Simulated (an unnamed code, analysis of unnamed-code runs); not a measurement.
# A hop of S in Al5AgS8 (F-43m), charge +2

Wanted: path and barrier of a jump of S in Al5AgS8 (F-43m) at charge +2. The case: V_S hop (3.2 Å), in a cell of 56 host atoms with 1 S taken out.

Program: the unnamed code. Level of theory: plane-wave PAW DFT, PBEsol; nudged elastic band between two relaxed defect structures at fixed charge in a uniform background. Results are calculated unless marked as measured.

## 1. Set-up

The cell holds 55 atoms: 20 Al, 4 Ag and 31 S. Cell: a = 10.073 Å, b = 10.073 Å, c = 10.073 Å, α = 90.0°, β = 90.0°, γ = 90.0°. It derives from Al5AgS8 (space group F-43m). Nearest the centre at fractional (0.500, 0.113, 0.500): S25 at 1.62 Å, Al15 at 1.69 Å, Al9 at 1.69 Å, S35 at 2.81 Å, S37 at 2.81 Å, Al6 at 2.88 Å, Al4 at 2.89 Å, S52 at 3.18 Å. The cell carries charge +2.

The cell's shortest repeat is 10.1 Å.

## 2. Relaxation of the start point, charge +2

The ends come first: from an unrelaxed start the top is counted from too high an energy, and the barrier comes out too low. Small random displacements break the symmetry of the ideal sites, so that the defect can distort if it gains by it. The charge of +2 is set by the electron count, and a uniform background keeps the cell neutral.

qp2.start/input.yaml

```yaml
crystal:
  lattice:
    - [10.0726001, 0.0, 0.0]
    - [0.0, 0.0, -10.0726001]
    - [0.0, 10.0726001, 0.0]
  atoms:
    - { symbol: Al, position: [0.11855736, 0.38144264, 0.61855736] }
    - { symbol: Al, position: [0.11855736, 0.88144264, 0.11855736] }
    - { symbol: Al, position: [0.61855736, 0.38144264, 0.11855736] }
    - { symbol: Al, position: [0.61855736, 0.88144264, 0.61855736] }
    - { symbol: Al, position: [0.38144264, 0.38144264, 0.88144264] }
    - { symbol: Al, position: [0.38144264, 0.88144264, 0.38144264] }
    - { symbol: Al, position: [0.88144264, 0.38144264, 0.38144264] }
    - { symbol: Al, position: [0.88144264, 0.88144264, 0.88144264] }
    - { symbol: Al, position: [0.38144264, 0.11855736, 0.61855736] }
    - { symbol: Al, position: [0.38144264, 0.61855736, 0.11855736] }
    - { symbol: Al, position: [0.88144264, 0.11855736, 0.11855736] }
    - { symbol: Al, position: [0.88144264, 0.61855736, 0.61855736] }
    - { symbol: Al, position: [0.11855736, 0.11855736, 0.88144264] }
    - { symbol: Al, position: [0.11855736, 0.61855736, 0.38144264] }
    - { symbol: Al, position: [0.61855736, 0.11855736, 0.38144264] }
    - { symbol: Al, position: [0.61855736, 0.61855736, 0.88144264] }
    - { symbol: Al, position: [0.0, 0.0, 0.5] }
    - { symbol: Al, position: [0.0, 0.5, 0.0] }
    - { symbol: Al, position: [0.5, 0.0, 0.0] }
    - { symbol: Al, position: [0.5, 0.5, 0.5] }
    - { symbol: Ag, position: [0.25, 0.25, 0.25] }
    - { symbol: Ag, position: [0.25, 0.75, 0.75] }
    - { symbol: Ag, position: [0.75, 0.25, 0.75] }
    - { symbol: Ag, position: [0.75, 0.75, 0.25] }
    - { symbol: S, position: [0.38614673, 0.11385327, 0.38614673] }
    - { symbol: S, position: [0.38614673, 0.61385327, 0.88614673] }
    - { symbol: S, position: [0.88614673, 0.11385327, 0.88614673] }
    - { symbol: S, position: [0.88614673, 0.61385327, 0.38614673] }
    - { symbol: S, position: [0.11385327, 0.11385327, 0.11385327] }
    - { symbol: S, position: [0.11385327, 0.61385327, 0.61385327] }
    - { symbol: S, position: [0.61385327, 0.61385327, 0.11385327] }
    - { symbol: S, position: [0.11385327, 0.38614673, 0.38614673] }
    - { symbol: S, position: [0.11385327, 0.88614673, 0.88614673] }
    - { symbol: S, position: [0.61385327, 0.38614673, 0.88614673] }
    - { symbol: S, position: [0.61385327, 0.88614673, 0.38614673] }
    - { symbol: S, position: [0.38614673, 0.38614673, 0.11385327] }
    - { symbol: S, position: [0.38614673, 0.88614673, 0.61385327] }
    - { symbol: S, position: [0.88614673, 0.38614673, 0.61385327] }
    - { symbol: S, position: [0.88614673, 0.88614673, 0.11385327] }
    - { symbol: S, position: [0.36634011, 0.13365989, 0.86634011] }
    - { symbol: S, position: [0.36634011, 0.63365989, 0.36634011] }
    - { symbol: S, position: [0.86634011, 0.13365989, 0.36634011] }
    - { symbol: S, position: [0.86634011, 0.63365989, 0.86634011] }
    - { symbol: S, position: [0.13365989, 0.13365989, 0.63365989] }
    - { symbol: S, position: [0.13365989, 0.63365989, 0.13365989] }
    - { symbol: S, position: [0.63365989, 0.13365989, 0.13365989] }
    - { symbol: S, position: [0.63365989, 0.63365989, 0.63365989] }
    - { symbol: S, position: [0.13365989, 0.36634011, 0.86634011] }
    - { symbol: S, position: [0.13365989, 0.86634011, 0.36634011] }
    - { symbol: S, position: [0.63365989, 0.36634011, 0.36634011] }
    - { symbol: S, position: [0.63365989, 0.86634011, 0.86634011] }
    - { symbol: S, position: [0.36634011, 0.36634011, 0.63365989] }
    - { symbol: S, position: [0.36634011, 0.86634011, 0.13365989] }
    - { symbol: S, position: [0.86634011, 0.36634011, 0.13365989] }
    - { symbol: S, position: [0.86634011, 0.86634011, 0.63365989] }
total_charge: 2
basis:
  ecutwfc: 420
  xc_grid: 2
hamiltonian:
  xc: pbesol
kpoints:
  mp_grid: { grid: [1, 1, 1], shift: [0.25, 0.25, 0.25] }
scf:
  occupations: { method: fixed }
  max_iter: 100
output:
  forces: true
relax:
  f_tol: 0.02
  max_steps: 70
  random_displacement: { amplitude: 0.03, seed: 4148 }
```

Started as:

```
$ dft run input.yaml --threads 4 --pin off --max-ram 7536MiB --backend cpu --events-out ev --progress --plain --runs-dir out
```

Numbers of over 12 decimals in the logs are rounded to 6 here.

What it wrote:

```text
[... repeated set-up lines and file paths are left out, and long positions are rounded to six places ...]
The last accepted step is kept in <dir> (removed where the run ends without a failure and the disk answers)
Engine: dft, x86_64-unknown-linux-gnu
Pseudopotentials: kind: paw
Pseudopotential: Al, paw, valence charge 3, recommended cutoff 420 eV (normal), Al.paw
Pseudopotential: Ag, paw, valence charge 19, recommended cutoff 420 eV (normal), Ag.paw
Pseudopotential: S, paw, valence charge 6, recommended cutoff 420 eV (normal), S.paw
Functional definition: PBEsol
  exchange = pbesol_x
  correlation = pbesol_c
Crystal: 55 atoms, lattice volume = 1021.939 Å³
Basis set: ecut = 420 eV, 20005 PW (Γ), exchange–correlation on 144×144×144 points (8 copies of the dense FFT grid, shifted against one another)
Bands: 215, of which v1, the nominal top of the filled ones, is band 160 counted from 1 (159 counted from 0)
Symmetry: 1 space group operations
k-points: 1
Non-local potential: Al, projectors of the file, l = 0: 2, l = 1: 2, l = 2: 1
Non-local potential: Ag, projectors of the file, l = 0: 3, l = 1: 2, l = 2: 2, l = 3: 1
Non-local potential: S, projectors of the file, l = 0: 2, l = 1: 2, l = 2: 2
PAW form: soft (Blöchl's): semilocal exchange-correlation on the pseudo side does not see the compensation charge
PAW frozen core: Al, regenerated for the run's functional, and the local potential with it (the file was generated under x = pbe(κ = 0.804, μ = 0.219515), c = pbe(β = 0.066725))
PAW frozen core: Ag, regenerated for the run's functional, and the local potential with it (the file was generated under x = pbe(κ = 0.804, μ = 0.219515), c = pbe(β = 0.066725))
PAW frozen core: S, regenerated for the run's functional, and the local potential with it (the file was generated under x = pbe(κ = 0.804, μ = 0.219515), c = pbe(β = 0.066725))
PAW one-centre angular grid: Al, 110 points (default); XC on 64 Gauss nodes
PAW one-centre angular grid: Ag, 590 points (default); XC on 64 Gauss nodes
PAW one-centre angular grid: S, 110 points (default); XC on 64 Gauss nodes
Initial density: superposition of atomic densities (neutral atoms scaled as one to the charged cell's electrons: chi_scale 0, normalization atom), corrected by the library's trained network
Initial wavefunctions: pseudopotential atomic-orbital guess
Functional: x = pbesol(κ = 0.804, μ = 0.123457), c = pbesol(β = 0.046)
SCF iter   1: F=—  HF=-68079.950339 eV  |F-HF|=—  |Δ(HF+E_count)|=         —  Δρ=1.43e-2  dr2=4.35e0  ethr=1.77e-3  ⟨swp⟩=5.0  Hψ=669  notcnv=0  defer=53
preconditioner: auto → Resta (q_TF=auto, 2.248 Å⁻¹)  ε∞=4.9  [insulator: Δε(μ)=1.245 eV  Ē_g=9.985 eV  n_scr=178 (ndim 8)  ℏωp=19.7 eV  f_vac=0.000  ε∞_Penn≈4.9]
SCF iter   2: F=—  HF=-68078.998044 eV  |F-HF|=—  |Δ(HF+E_count)|=   9.52e-1  Δρ=4.64e-3  dr2=3.62e-1  ethr=1.36e-3  ⟨swp⟩=3.0  Hψ=382  notcnv=0  defer=53
SCF iter   3: F=—  HF=-68078.933918 eV  |F-HF|=—  |Δ(HF+E_count)|=   6.41e-2  Δρ=1.97e-3  dr2=1.12e-1  ethr=1.13e-4  ⟨swp⟩=3.0  Hψ=323  notcnv=0  defer=44
automatic band count: iteration 3 solves 206 bands in place of 215: the levels show a gap, and the empty bands left out lie too high to hold charge; the band table lists the bands solved (type scf.n_extra_bands for more)
SCF iter   4: F=—  HF=-68078.911582 eV  |F-HF|=—  |Δ(HF+E_count)|=   2.23e-2  Δρ=6.54e-4  dr2=6.74e-3  ethr=3.50e-5  ⟨swp⟩=3.0  Hψ=321  notcnv=0  defer=44
SCF iter   5: F=—  HF=-68078.911581 eV  |F-HF|=—  |Δ(HF+E_count)|=   1.69e-6  Δρ=3.82e-4  dr2=1.69e-3  ethr=2.11e-6  ⟨swp⟩=2.0  Hψ=363  notcnv=0  defer=44
SCF iter   6: F=—  HF=-68078.911450 eV  |F-HF|=—  |Δ(HF+E_count)|=   1.31e-4  Δρ=1.34e-4  dr2=1.97e-4  ethr=5.27e-7  ⟨swp⟩=2.0  Hψ=322  notcnv=0  defer=44
SCF iter   7: F=—  HF=-68078.911486 eV  |F-HF|=—  |Δ(HF+E_count)|=   3.66e-5  Δρ=2.84e-5  dr2=1.03e-5  ethr=6.17e-8  ⟨swp⟩=2.0  Hψ=321  notcnv=0  defer=44
SCF iter   8: F=-68078.911492 eV  HF=-68078.911493 eV  |F-HF|=2.93e-7  |Δ(HF+E_count)|=   6.45e-6  Δρ=8.95e-6  dr2=1.20e-6  ethr=3.12e-9  ⟨swp⟩=4.0  Hψ=538  notcnv=0
SCF 1 converged in 8 iterations: F = -68078.911492 eV  dr2 = 1.20e-6
  greatest PAW one-centre occupation: 1.001 electrons in one spin orbital (limit 2), on the Ag atom at site 20 (counted from 0), in its partial waves of l = 0
relax step   1: F+E_penalty+E_count = -68078.91149224 eV  Δ(F+E_penalty+E_count) = +0.000e0 eV  max|allowed force component| = 1.724e0 eV/Å  Δτ_max = 0.0000 Å  (8 SCF iters, dr2 threshold 1.00e-5 eV, accepted)
[... the SCF cycles and remarks between the steps are left out from here to the last step ...]
relax step   2: F+E_penalty+E_count = -68080.01376678 eV  Δ(F+E_penalty+E_count) = -1.102e0 eV  max|allowed force component| = 6.994e-1 eV/Å  Δτ_max = 0.1948 Å  (6 SCF iters, dr2 threshold 1.00e-4 eV, accepted)
relax step   3: F+E_penalty+E_count = -68080.27627003 eV  Δ(F+E_penalty+E_count) = -2.625e-1 eV  max|allowed force component| = 1.519e-1 eV/Å  Δτ_max = 0.2000 Å  (6 SCF iters, dr2 threshold 3.06e-5 eV, accepted)
relax step   4: F+E_penalty+E_count = -68080.29741519 eV  Δ(F+E_penalty+E_count) = -2.115e-2 eV  max|allowed force component| = 9.736e-2 eV/Å  Δτ_max = 0.0362 Å  (6 SCF iters, dr2 threshold 1.44e-6 eV, accepted)
relax step   5: F+E_penalty+E_count = -68080.30406172 eV  Δ(F+E_penalty+E_count) = -6.647e-3 eV  max|allowed force component| = 1.242e-2 eV/Å  Δτ_max = 0.0163 Å  (5 SCF iters, dr2 threshold 5.92e-7 eV, accepted)
iter 1 solved again at ethr=1.53e-10 eV; its pass at ethr=3.10e-3 eV (dr2=4.90e-7 eV) is discarded
SCF iter   1: F=—  HF=-68080.305066 eV  |F-HF|=—  |Δ(HF+E_count)|=         —  Δρ=6.61e-6  dr2=4.95e-7  ethr=1.53e-10  ⟨swp⟩=1.0  Hψ=436  notcnv=0  defer=38
automatic band count: iteration 1 solves 206 bands in place of 215: the levels show a gap, and the empty bands left out lie too high to hold charge; the band table lists the bands solved (type scf.n_extra_bands for more)
SCF iter   2: F=—  HF=-68080.304062 eV  |F-HF|=—  |Δ(HF+E_count)|=   1.00e-3  Δρ=4.54e-6  dr2=2.61e-7  ethr=1.53e-10  ⟨swp⟩=2.0  Hψ=312  notcnv=0  defer=38
SCF iter   3: F=-68080.304062 eV  HF=-68080.304062 eV  |F-HF|=7.64e-9  |Δ(HF+E_count)|=   3.46e-8  Δρ=2.06e-6  dr2=6.86e-8  ethr=3.13e-11  ⟨swp⟩=2.0  Hψ=538  notcnv=0
SCF 6 converged in 3 iterations: F = -68080.304062 eV  dr2 = 6.86e-8
relax step   6: F+E_penalty+E_count = -68080.30406180 eV  Δ(F+E_penalty+E_count) = -8.706e-8 eV  max|allowed force component| = 1.242e-2 eV/Å  Δτ_max = 0.0000 Å  (3 SCF iters, accepted)
SCF converged after 3 iterations
Free energy (F): -68080.304062 eV
Harris-Foulkes:  -68080.304062 eV  (|F-HF|=7.64e-9)
Internal energy: -68080.304062 eV  (E = F + TS)
E sigma→0 (E₀):  -68080.304062 eV
Fermi energy:    6.714278 eV
--- Per-component energies (eV) ---
  E_band       = -1419.056818
  E_kinetic    = 5916.221701
  E_local      = -20481.243207  (includes V_loc(G=0)·N_el)
  E_nonlocal   = 1399.843623
  E_hartree    = 8926.624568
  E_xc         = -4507.871219
  E_vxc        = -4238.653372  (∫ρ·V_xc dr)
  E_paw        = -42539.312761  (= ΣΔE_a)
  E_vpaw       = -1868.470274  (= ΣTr[D̂ρ^β])
  E_aug_tail   = 0.001166  (compensation charges beyond the density's cutoff)
  E_ewald      = -16798.162098
  E_core_change = 3.594165  (= ΣΔE_core)
  E_smearing   = -0.000000  (= −TS)
  E_closure    = -0.000000  (closes the sum)
  E_deformation_potential = 26.803176  (in the stress; not in F)
  Σ components = -68080.304062   (vs F -68080.304062, Δ=0.00e0)
--- Forces (eV/Å), atoms counted from 1 ---
  atom   1  Al     0.00049665    -0.00384545    -0.00312734
  atom   2  Al    -0.00286921    -0.00145187    -0.00098717
  [... 1 atom left out ...]
  atom   4  Al     0.01154172     0.01079665    -0.00374027
  [... 1 atom left out ...]
  atom   6  Al    -0.00590359    -0.00340459     0.00469651
  [... 2 atoms left out ...]
  atom   9  Al     0.00520243     0.00679489    -0.00744358
  [... 5 atoms left out ...]
  atom  15  Al     0.00820484     0.00026153    -0.01155826
  [... 5 atoms left out ...]
  atom  21  Ag    -0.00710482    -0.00790760    -0.00609451
  [... 3 atoms left out ...]
  atom  25  S     -0.00077233    -0.00004950     0.00262482
  [... 9 atoms left out ...]
  atom  35  S      0.00145939     0.00094909    -0.00152941
  [... 1 atom left out ...]
  atom  37  S      0.00043727    -0.00209386    -0.00233100
  [... 12 atoms left out ...]
  atom  50  S      0.00038346     0.00061179     0.00096287
  [... 1 atom left out ...]
  atom  52  S     -0.00299324    -0.00076892    -0.00088779
  [... 3 atoms left out ...]
  max |Σ_I F_I| component: 2.26e-5 eV/Å
--- Relaxed structure (6 steps of the walk, 6 accepted, 0 SCFs on fresh bases) ---
  F+E_penalty+E_count = -68080.30406180 eV   max|allowed force component| = 1.242e-2 eV/Å
  atoms:
    - { symbol: Al, position: [0.116746, 0.383884, 0.618032] }
    - { symbol: Al, position: [0.120041, 0.881382, 0.119586] }
    [... 1 atom left out ...]
    - { symbol: Al, position: [0.623384, 0.851462, 0.622907] }
    [... 1 atom left out ...]
    - { symbol: Al, position: [0.385534, 0.885502, 0.385121] }
    [... 2 atoms left out ...]
    - { symbol: Al, position: [0.351650, 0.123288, 0.623126] }
    [... 5 atoms left out ...]
    - { symbol: Al, position: [0.623501, 0.123248, 0.351274] }
    [... 5 atoms left out ...]
    - { symbol: Ag, position: [0.254675, 0.244821, 0.254195] }
    [... 3 atoms left out ...]
    - { symbol: S, position: [0.398182, 0.121210, 0.397787] }
    [... 9 atoms left out ...]
    - { symbol: S, position: [0.621225, 0.897881, 0.397585] }
    [... 1 atom left out ...]
    - { symbol: S, position: [0.398070, 0.897920, 0.620853] }
    [... 12 atoms left out ...]
    - { symbol: S, position: [0.635814, 0.364325, 0.365594] }
    [... 1 atom left out ...]
    - { symbol: S, position: [0.366094, 0.364291, 0.635418] }
    [... 3 atoms left out ...]
```

Elapsed: 21 s, on 4 threads of Intel Xeon 6975P-C (Granite Rapids), shared host; peak memory 1.4 GiB; 76 s of CPU time.

The steps of the relaxation:

| step | energy less that of the first step (eV) | largest force component (eV/Å) |
| --- | --- | --- |
| 1 | 0.0000 | 1.7241 |
| 2 | -1.1023 | 0.6994 |
| 3 | -1.3648 | 0.1519 |
| 4 | -1.3859 | 0.0974 |
| 5 | -1.3926 | 0.0124 |
| 6 | -1.3926 | 0.0124 |

The atoms that moved most (Å, from the sites as typed, ahead of the random displacement, the mean shift of all atoms taken out):

| atom | dx | dy | dz | length |
| --- | --- | --- | --- | --- |
| Al4 | 0.045 | 0.045 | 0.304 | 0.311 |
| Al9 | -0.304 | 0.047 | -0.045 | 0.311 |
| Al15 | 0.046 | -0.303 | -0.045 | 0.310 |
| S25 | 0.117 | 0.118 | -0.072 | 0.181 |
| S37 | 0.116 | 0.071 | -0.116 | 0.179 |
| S35 | 0.070 | 0.116 | -0.116 | 0.178 |
| S47 | -0.007 | -0.008 | 0.123 | 0.123 |
| S44 | -0.122 | -0.007 | 0.008 | 0.123 |

Neighbours of S25 at the end:

| atom | distance (Å) |
| --- | --- |
| Al15 | 2.317 |
| Al9 | 2.318 |
| Al6 | 2.381 |
| Ag21 | 2.394 |
| S37 | 3.179 |
| S35 | 3.179 |
| S52 | 3.439 |
| S50 | 3.440 |

Read from the output:

```
free energy                                                                                       : -68080.3041 eV
r.m.s. move of the farther half of the atoms                                                      : 0.04938 Å
largest move from the ideal geometry of this structure, a common shift of the far atoms taken out : 0.3104 Å
```

The relaxation gained 1.393 eV and ended with a largest force component of 0.012 eV/Å.

(Part 1 of 4 ends here.)

[Logs are printed without paths, hosts, clocks, repeated set-up lines and the standing remarks that a program may print on its own settings, such as how far it seeks lower states.]

[Hosts, paths, dates, database ids (printed as entryN), source tags and the programs' standing remarks are cut or masked in the printed files.]
